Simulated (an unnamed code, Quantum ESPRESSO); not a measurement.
# Evanescent states of SrHfO3, cubic perovskite type, lattice constant set to 3.915 Å, part 4 of 4

Wanted: the complex band structure of SrHfO3, cubic perovskite type, lattice constant set to 3.915 Å, as for a tunnel barrier.

Quantum ESPRESSO 7.5; plane-wave DFT, LDA, JTH PAW pseudopotentials; cross-check by the unnamed code with PAW datasets.

So far. Step 2 (Self-consistent run): The run needed 11 iterations to bring the estimated error under 1e-09 Ry.

The structure was built from a prototype and need not be the compound's stable phase.

## 6. The same in the unnamed code

A second code with its own PAW datasets, on the same atoms.

Level of this step: plane-wave DFT, LDA, unnamed-code PAW (unnamed code).

input.yaml reads:

```yaml
crystal:
  lattice:
    - [3.915, 0.0, 0.0]
    - [0.0, 3.915, 0.0]
    - [0.0, 0.0, 3.915]
  atoms:
    - { symbol: Sr, position: [0.0, 0.0, 0.0] }
    - { symbol: O, position: [0.5, 0.5, 0.0] }
    - { symbol: Hf, position: [0.5, 0.5, 0.5] }
    - { symbol: O, position: [0.5, 0.0, 0.5] }
    - { symbol: O, position: [0.0, 0.5, 0.5] }
kpoints:
  mp_grid: { grid: [6, 6, 6] }
hamiltonian:
  xc: lda
scf:
  occupations: { method: fixed }
  convergence: { dr2_threshold: 1.0e-09 }
output:
  transmission:
    leads: [[0, 0]]
    kpoints: [[0, 0], [0.5, 0], [0.5, 0.5], [0.25, 0]]
    e_range: [-2.04, 4.93]
    de: 0.17
```

Started as:

```
dft run input.yaml --threads 2 --pin off --max-ram 4096MiB --backend cpu --events-out ev --progress --plain --runs-dir out
```

Numbers of over 12 decimals in the logs are rounded to 6 here.

What it wrote:

```text
Engine: dft, x86_64-unknown-linux-gnu
Pseudopotentials: kind: paw
Pseudopotential: Sr, paw, valence charge 10, recommended cutoff 420 eV (normal), Sr.paw
Pseudopotential: O, paw, valence charge 6, recommended cutoff 420 eV (normal), O.paw
Pseudopotential: Hf, paw, valence charge 26, recommended cutoff 420 eV (normal), Hf.paw
Functional definition: SPW92
  exchange = slater_x
  correlation = pw_c
Crystal: 5 atoms, lattice volume = 60.006 Å³
Basis set: ecut = 420 eV, 1189 PW (Γ)
Bands: 33, of which v1, the nominal top of the filled ones, is band 27 counted from 1 (26 counted from 0)
Symmetry: 48 space group operations
Space group: Pm-3m (ITA 221), of the structure as read, at distance tolerance 3.9e-5 Å
k-points: 20 of 216
Non-local potential: Sr, projectors of the file, l = 0: 3, l = 1: 2, l = 2: 2
Non-local potential: O, projectors of the file, l = 0: 2, l = 1: 2, l = 2: 1
Non-local potential: Hf, projectors of the file, l = 0: 3, l = 1: 2, l = 2: 2, l = 3: 3
PAW form: soft (Blöchl's): semilocal exchange-correlation on the pseudo side does not see the compensation charge
PAW frozen core: Sr, regenerated for the run's functional, and the local potential with it (the file was generated under x = pbe(κ = 0.804, μ = 0.219515), c = pbe(β = 0.066725))
PAW frozen core: O, regenerated for the run's functional, and the local potential with it (the file was generated under x = pbe(κ = 0.804, μ = 0.219515), c = pbe(β = 0.066725))
PAW frozen core: Hf, regenerated for the run's functional, and the local potential with it (the file was generated under x = pbe(κ = 0.804, μ = 0.219515), c = pbe(β = 0.066725))
PAW one-centre angular grid: Sr, 110 points (default); XC on 64 Gauss nodes
PAW one-centre angular grid: O, 110 points (default); XC on 64 Gauss nodes
PAW one-centre angular grid: Hf, 590 points (default); XC on 64 Gauss nodes
Initial density: superposition of atomic densities (neutral atoms: chi_scale 0, normalization atom), corrected by the library's trained network
Initial wavefunctions: pseudopotential atomic-orbital guess
Functional: x = slater, c = lda
SCF iter   1: F=—  HF=-20596.004321 eV  |F-HF|=—  |Δ(HF+E_count)|=         —  Δρ=1.86e-2  dr2=1.81e-1  ethr=1.77e-3  ⟨swp⟩=5.2  Hψ=2465  notcnv=0  defer=48
preconditioner: auto → Resta (q_TF=auto, 2.681 Å⁻¹)  ε∞=4.6  [insulator: Δε(μ)=3.390 eV  Ē_g=18.203 eV  n_scr=18 (ndim 8)  ℏωp=34.6 eV  f_vac=0.007  ε∞_Penn≈4.6]
SCF iter   2: F=—  HF=-20595.957643 eV  |F-HF|=—  |Δ(HF+E_count)|=   4.67e-2  Δρ=4.56e-3  dr2=3.78e-3  ethr=3.35e-4  ⟨swp⟩=2.1  Hψ=1107  notcnv=0  defer=72
SCF iter   3: F=—  HF=-20595.956919 eV  |F-HF|=—  |Δ(HF+E_count)|=   7.24e-4  Δρ=2.31e-3  dr2=1.49e-3  ethr=6.99e-6  ⟨swp⟩=2.0  Hψ=1005  notcnv=0  defer=76
SCF iter   4: F=—  HF=-20595.956706 eV  |F-HF|=—  |Δ(HF+E_count)|=   2.13e-4  Δρ=6.92e-4  dr2=1.61e-4  ethr=2.77e-6  ⟨swp⟩=2.0  Hψ=1166  notcnv=0  defer=67
SCF iter   5: F=—  HF=-20595.956572 eV  |F-HF|=—  |Δ(HF+E_count)|=   1.34e-4  Δρ=1.45e-4  dr2=7.63e-6  ethr=2.99e-7  ⟨swp⟩=2.2  Hψ=1099  notcnv=0  defer=46
SCF iter   6: F=—  HF=-20595.956577 eV  |F-HF|=—  |Δ(HF+E_count)|=   4.93e-6  Δρ=3.75e-5  dr2=9.30e-7  ethr=1.41e-8  ⟨swp⟩=2.0  Hψ=1061  notcnv=0  defer=34
SCF iter   7: F=—  HF=-20595.956573 eV  |F-HF|=—  |Δ(HF+E_count)|=   3.67e-6  Δρ=6.81e-6  dr2=4.50e-8  ethr=1.72e-9  ⟨swp⟩=2.0  Hψ=1169  notcnv=0  defer=34
SCF iter   8: F=-20595.956573 eV  HF=-20595.956573 eV  |F-HF|=1.35e-10  |Δ(HF+E_count)|=   1.50e-8  Δρ=1.45e-6  dr2=9.57e-10  ethr=1.85e-12  ⟨swp⟩=10.1  Hψ=3312  notcnv=0
SCF 1 converged in 8 iterations: F = -20595.956573 eV  dr2 = 9.57e-10
  greatest PAW one-centre occupation: 0.998 electrons in one spin orbital (limit 2), on the Hf atom at site 2 (counted from 0), in its partial waves of l = 3
transmission: 7 of 28 steps passed
transmission: 14 of 28 steps passed
transmission: 21 of 28 steps passed
transmission: 28 of 28 steps passed
SCF converged after 8 iterations
Free energy (F): -20595.956573 eV
Harris-Foulkes:  -20595.956573 eV  (|F-HF|=1.35e-10)
Internal energy: -20595.956573 eV  (E = F + TS)
E sigma→0 (E₀):  -20595.956573 eV
Fermi energy:    13.078036 eV
--- Per-component energies (eV) ---
  E_band       = 5.174149
  E_kinetic    = 1212.579576
  E_local      = -7839.320142  (includes V_loc(G=0)·N_el)
  E_nonlocal   = -871.298388
  E_hartree    = 3485.860046
  E_xc         = -694.352007
  E_vxc        = -718.040734  (∫ρ·V_xc dr)
  E_paw        = -9730.782909  (= ΣΔE_a)
  E_vpaw       = 1249.525429  (= ΣTr[D̂ρ^β])
  E_aug_tail   = 0.007482  (compensation charges beyond the density's cutoff)
  E_ewald      = -6161.692373
  E_core_change = 3.042142  (= ΣΔE_core)
  E_smearing   = -0.000000  (= −TS)
  E_closure    = -0.000000  (closes the sum)
  Σ components = -20595.956573   (vs F -20595.956573, Δ=0.00e0)
--- Band table (eV; the first three rows and the last of 20) ---
  k-point 0: bands = [... 23 lower, 11.7290, 13.0780, 13.0780, 13.0780, 16.7557, 16.7557, 16.7557, 17.9560, ... 2 higher]
  k-point 1: bands = [... 23 lower, 11.4815, 12.0335, 13.0009, 13.0009, 16.9038, 17.5749, 17.5749, 18.4007, ... 2 higher]
  k-point 2: bands = [... 23 lower, 10.8885, 11.0546, 12.9243, 12.9243, 17.2636, 19.2670, 19.2670, 19.4316, ... 2 higher]
  k-point 19: bands = [... 23 lower, 8.9419, 12.8970, 12.8970, 12.8970, 19.6343, 19.6343, 19.6343, 22.3466, ... 2 higher]
--- Transmission ---
  basis      : 137 plane waves across, 7 finite elements along
  points     : 4, as listed
  energies   : 42 from -2.040000 to 4.930000 eV about the Fermi level, 0.170000 eV apart; the leads are filled to 1.838845 eV, and channels, transmission and decay are at 1.870000 eV
  crystal 0  : Sr1O3Hf1, at the sites [0, 0], period 3.9150 Å: whole cells are its period
    offset         : up to 0.0000 Å between an atom of the period and one for which it stands
    channels       : 0.000000e0 a spin
    conductance    : none, the energies end too early or step too widely for 300 K: set another output.transmission.e_range or a lower de, or, where they end at an eighth of basis.ecutwfc, a higher one
    slowest decay  : 0.2721 /Å at (0.0000, 0.0000)
```

Run time: 13 s. Hardware: 2 threads of Intel Xeon 6975P-C (Granite Rapids), shared host; peak memory 0.49 GiB.

This step gave:

* free energy: -20595.9566 eV
* gap by band count: 3.678 eV
* symmetry operations: 48
* slowest decay at the grid energy nearest mid-gap: 0.2721 Å⁻¹
* peak of the smallest κ at the zone centre: 0.287 Å⁻¹
* energy of the peak at the zone centre: 2.21 eV
* peak of the smallest κ at (1/2, 0): 0.3246 Å⁻¹
* peak of the smallest κ at (1/4, 0): 0.3093 Å⁻¹
* valence top, on the run's zero: 13.08 eV

K across = (0, 0) in the cell's reciprocal vectors; values within 0.0025 1/Å of each other count once, columns are sorted by size at each energy, a dash where no further value was kept. The Im kz of the slowest decaying states by energy, zero at the highest filled level of the SCF mesh:

| energy (eV) | decay 1 (Å⁻¹) | decay 2 (Å⁻¹) | decay 3 (Å⁻¹) |
| --- | --- | --- | --- |
| -2.04 | 0.118 | 0.207 | 0.918 |
| -1.87 | 0.208 | 0.354 | 0.909 |
| -1.70 | 0.266 | 0.443 | 0.899 |
| -1.53 | 0.310 | 0.509 | 0.889 |
| -1.36 | 0.346 | 0.565 | 0.878 |
| -1.02 | 0.228 | 0.262 | 0.399 |
| -0.85 | 0.273 | 0.310 | 0.420 |
| -0.68 | 0.311 | 0.346 | 0.437 |
| -0.51 | 0.348 | 0.374 | 0.452 |
| -0.34 | 0.394 | 0.396 | 0.465 |
| -0.17 | 0.414 | 0.463 | 0.476 |
| 0.00 | 0.00997 | 0.0317 | 0.429 |
| 0.17 | 0.0954 | 0.244 | 0.440 |
| 0.34 | 0.133 | 0.287 | 0.450 |
| 0.68 | 0.182 | 0.319 | 0.463 |
| 0.85 | 0.200 | 0.325 | 0.467 |
| 1.02 | 0.216 | 0.328 | 0.470 |
| 1.19 | 0.230 | 0.329 | 0.471 |
| 1.36 | 0.243 | 0.327 | 0.471 |
| 1.53 | 0.254 | 0.324 | 0.470 |
| 1.70 | 0.263 | 0.318 | 0.467 |
| 1.87 | 0.272 | 0.311 | 0.464 |
| 2.04 | 0.28 | 0.303 | 0.459 |
| 2.21 | 0.287 | 0.292 | 0.454 |
| 2.55 | 0.266 | 0.299 | 0.439 |
| 2.72 | 0.249 | 0.303 | 0.430 |
| 2.89 | 0.230 | 0.307 | 0.419 |
| 3.06 | 0.207 | 0.310 | 0.407 |
| 3.23 | 0.179 | 0.312 | 0.394 |
| 3.40 | 0.143 | 0.313 | 0.349 |
| 3.57 | 0.0901 | 0.221 | 0.313 |
| 3.74 | 0.311 | 0.343 | 0.396 |
| 3.91 | 0.308 | 0.321 | 0.371 |
| 4.25 | 0.266 | 0.288 | 0.311 |
| 4.42 | 0.0205 | 0.231 | 0.256 |
| 4.59 | 0.186 | 0.194 | 0.206 |
| 4.76 | 0.121 | 0.133 | 0.250 |
| 4.93 | 0.224 | 0.296 | 0.390 |

K across = (0, 0) in the cell's reciprocal vectors. Re kz of states that move upwards against energy, zero at the highest filled level of the SCF mesh:

| energy (eV) | channel 1 (Å⁻¹) | channel 2 (Å⁻¹) | channel 3 (Å⁻¹) | channel 4 (Å⁻¹) |
| --- | --- | --- | --- | --- |
| -2.04 | -0.547 | -0.458 | -0.442 | -0.442 |
| -1.53 | -0.349 | -0.223 | -0.188 | -0.188 |
| -1.02 | -0.263 | - | - | - |
| -0.51 | -0.175 | - | - | - |
| 0.00 | - | - | - | - |
| 0.51 | - | - | - | - |
| 1.02 | - | - | - | - |
| 1.36 | - | - | - | - |
| 1.87 | - | - | - | - |
| 2.38 | - | - | - | - |
| 2.89 | - | - | - | - |
| 3.40 | - | - | - | - |
| 3.91 | 0.136 | 0.136 | 0.340 | - |
| 4.42 | 0.253 | 0.253 | - | - |
| 4.93 | 0.0818 | 0.0895 | 0.342 | 0.342 |

K across = (1/2, 0) in the cell's reciprocal vectors; values within 0.0025 1/Å of each other count once, columns are sorted by size at each energy, a dash where no further value was kept. Im kz of the slowest decaying states against energy, zero at the highest filled level of the SCF mesh:

| energy (eV) | decay 1 (Å⁻¹) | decay 2 (Å⁻¹) | decay 3 (Å⁻¹) |
| --- | --- | --- | --- |
| -2.04 | 0.233 | 0.295 | 0.431 |
| -1.87 | 0.207 | 0.357 | 0.471 |
| -1.53 | 0.237 | 0.381 | 0.461 |
| -1.36 | 0.330 | 0.491 | 0.519 |
| -1.02 | 0.445 | 0.589 | 0.619 |
| -0.85 | 0.487 | 0.603 | 0.663 |
| -0.68 | 0.523 | 0.616 | 0.700 |
| -0.34 | 0.582 | 0.636 | 0.758 |
| -0.17 | 0.0216 | 0.0543 | 0.193 |
| 0.00 | 0.1000 | 0.226 | 0.331 |
| 0.17 | 0.138 | 0.284 | 0.480 |
| 0.34 | 0.165 | 0.316 | 0.561 |
| 0.68 | 0.207 | 0.352 | 0.585 |
| 0.85 | 0.223 | 0.362 | 0.594 |
| 1.02 | 0.238 | 0.368 | 0.601 |
| 1.36 | 0.262 | 0.373 | 0.609 |
| 1.53 | 0.273 | 0.373 | 0.612 |
| 1.87 | 0.291 | 0.368 | 0.614 |
| 2.04 | 0.299 | 0.363 | 0.613 |
| 2.21 | 0.306 | 0.357 | 0.612 |
| 2.55 | 0.319 | 0.340 | 0.607 |
| 2.72 | 0.325 | 0.330 | 0.604 |
| 3.06 | 0.305 | 0.334 | 0.594 |
| 3.23 | 0.289 | 0.338 | 0.588 |
| 3.57 | 0.252 | 0.345 | 0.575 |
| 3.74 | 0.228 | 0.348 | 0.566 |
| 3.91 | 0.200 | 0.351 | 0.558 |
| 4.25 | 0.119 | 0.355 | 0.537 |
| 4.42 | 0.357 | 0.525 | 0.591 |
| 4.76 | 0.359 | 0.498 | 0.570 |
| 4.93 | 0.360 | 0.483 | 0.559 |

K across = (1/2, 1/2) in the cell's reciprocal vectors; values within 0.0025 1/Å of each other count once, columns are sorted by size at each energy, a dash where no further value was kept. The Im kz of the slowest decaying states by energy, zero at the highest filled level of the SCF mesh:

| energy (eV) | decay 1 (Å⁻¹) | decay 2 (Å⁻¹) | decay 3 (Å⁻¹) |
| --- | --- | --- | --- |
| -2.04 | 0.177 | 0.571 | 1.07 |
| -1.87 | 0.135 | 0.585 | 1.07 |
| -1.53 | 0.610 | 1.07 | 1.11 |
| -1.36 | 0.621 | 1.07 | 1.07 |
| -1.02 | 0.641 | 0.954 | 1.07 |
| -0.85 | 0.649 | 0.881 | 1.07 |
| -0.68 | 0.658 | 0.788 | 1.07 |
| -0.34 | 0.0935 | 0.397 | 0.672 |
| -0.17 | 0.0501 | 0.132 | 0.176 |
| 0.00 | 0.160 | 0.191 | 0.566 |
| 0.17 | 0.183 | 0.261 | 0.690 |
| 0.34 | 0.202 | 0.312 | 0.695 |
| 0.68 | 0.234 | 0.387 | 0.703 |
| 0.85 | 0.248 | 0.416 | 0.706 |
| 1.02 | 0.260 | 0.440 | 0.710 |
| 1.36 | 0.281 | 0.480 | 0.714 |
| 1.53 | 0.290 | 0.496 | 0.716 |
| 1.87 | 0.307 | 0.521 | 0.719 |
| 2.04 | 0.314 | 0.530 | 0.720 |
| 2.21 | 0.321 | 0.538 | 0.720 |
| 2.55 | 0.332 | 0.549 | 0.719 |
| 2.72 | 0.338 | 0.552 | 0.718 |
| 3.06 | 0.347 | 0.553 | 0.715 |
| 3.23 | 0.351 | 0.552 | 0.713 |
| 3.57 | 0.357 | 0.545 | 0.707 |
| 3.74 | 0.360 | 0.54 | 0.704 |
| 3.91 | 0.363 | 0.533 | 0.700 |
| 4.25 | 0.367 | 0.516 | 0.691 |
| 4.42 | 0.368 | 0.505 | 0.686 |
| 4.76 | 0.371 | 0.479 | 0.674 |
| 4.93 | 0.371 | 0.463 | 0.662 |

K across = (1/4, 0) in the cell's reciprocal vectors; values within 0.0025 1/Å of each other count once, columns are sorted by size at each energy, a dash where no further value was kept. Table of Im kz of the slowest decaying states by energy, zero at the highest filled level of the SCF mesh:

| energy (eV) | decay 1 (Å⁻¹) | decay 2 (Å⁻¹) | decay 3 (Å⁻¹) |
| --- | --- | --- | --- |
| -2.04 | 0.114 | 0.148 | 0.361 |
| -1.70 | 0.0558 | 0.241 | 0.316 |
| -1.36 | 0.351 | 0.356 | 0.543 |
| -1.02 | 0.0358 | 0.438 | 0.449 |
| -0.68 | 0.297 | 0.529 | 0.532 |
| -0.34 | 0.406 | 0.570 | 0.600 |
| 0.00 | 0.084 | 0.199 | 0.451 |
| 0.34 | 0.157 | 0.302 | 0.476 |
| 0.68 | 0.201 | 0.336 | 0.490 |
| 1.02 | 0.233 | 0.349 | 0.498 |
| 1.36 | 0.258 | 0.351 | 0.500 |
| 1.53 | 0.269 | 0.349 | 0.499 |
| 1.87 | 0.287 | 0.340 | 0.495 |
| 2.21 | 0.303 | 0.325 | 0.486 |
| 2.55 | 0.303 | 0.315 | 0.474 |
| 2.89 | 0.273 | 0.326 | 0.457 |
| 3.23 | 0.234 | 0.334 | 0.436 |
| 3.57 | 0.179 | 0.341 | 0.409 |
| 3.91 | 0.0814 | 0.346 | 0.376 |
| 4.25 | 0.334 | 0.349 | 0.487 |
| 4.59 | 0.279 | 0.350 | 0.432 |
| 4.93 | 0.199 | 0.349 | 0.369 |

## 7. The arithmetic

T falls as exp(−2κd). With κ = 0.275 1/Å, 10 Å of barrier pass exp(−2 × 0.275 × 10) = 0.0041 of that channel, interfaces aside.

## 8. Results

```json
{
 "gap on the SCF mesh": "3.81 eV",
 "smallest κ at mid-gap among the four k points, at the zone centre": "0.275 Å⁻¹",
 "peak of the smallest κ in the stop band at the zone centre": "0.293 Å⁻¹",
 "peak of the smallest κ in the stop band at (1/2, 0)": "0.330 Å⁻¹",
 "peak of the smallest κ in the stop band at (1/4, 0)": "0.315 Å⁻¹",
 "energy of the peak at the zone centre, over the highest filled level": "2.38 eV",
 "peak at the zone centre by the unnamed code": "0.287 Å⁻¹"
}
```

What this shows: With a gap of 3.81 eV on the mesh, the smallest κ at mid-gap among the four k points, at the zone centre is 0.275 Å⁻¹ (LDA, JTH PAW). For a barrier with the Fermi level at mid-gap the slowest state found, at the zone centre, loses a factor of ten in probability every 4.2 Å or so. Stop bands away from the zone centre are mostly wider than the gap, so their peaks can lie above the conduction bottom. At the zone centre pwcond's peak is 0.293 and the unnamed code's 0.287 1/Å, 2 % apart. A semilocal gap is too small, often by a third to a half and by more in narrow-gap crystals, so real barriers decay faster. Spin-orbit coupling is left out; depending on the atoms that carry the levels of interest, it can split and shift them by tenths of an eV to an eV or more.

[Logs are printed without paths, hosts, clocks, repeated set-up lines and the standing remarks that a program may print on its own settings, such as how far it seeks lower states.]

[Hosts, paths, dates, database ids (printed as entryN), source tags and the programs' standing remarks are cut or masked in the printed files.]

[Maps of the electrostatic potential energy from the unnamed code leave out the sawtooth potential of an applied field or a dipole correction, so their vacuum need not be flat; planar profiles and work functions include it.]
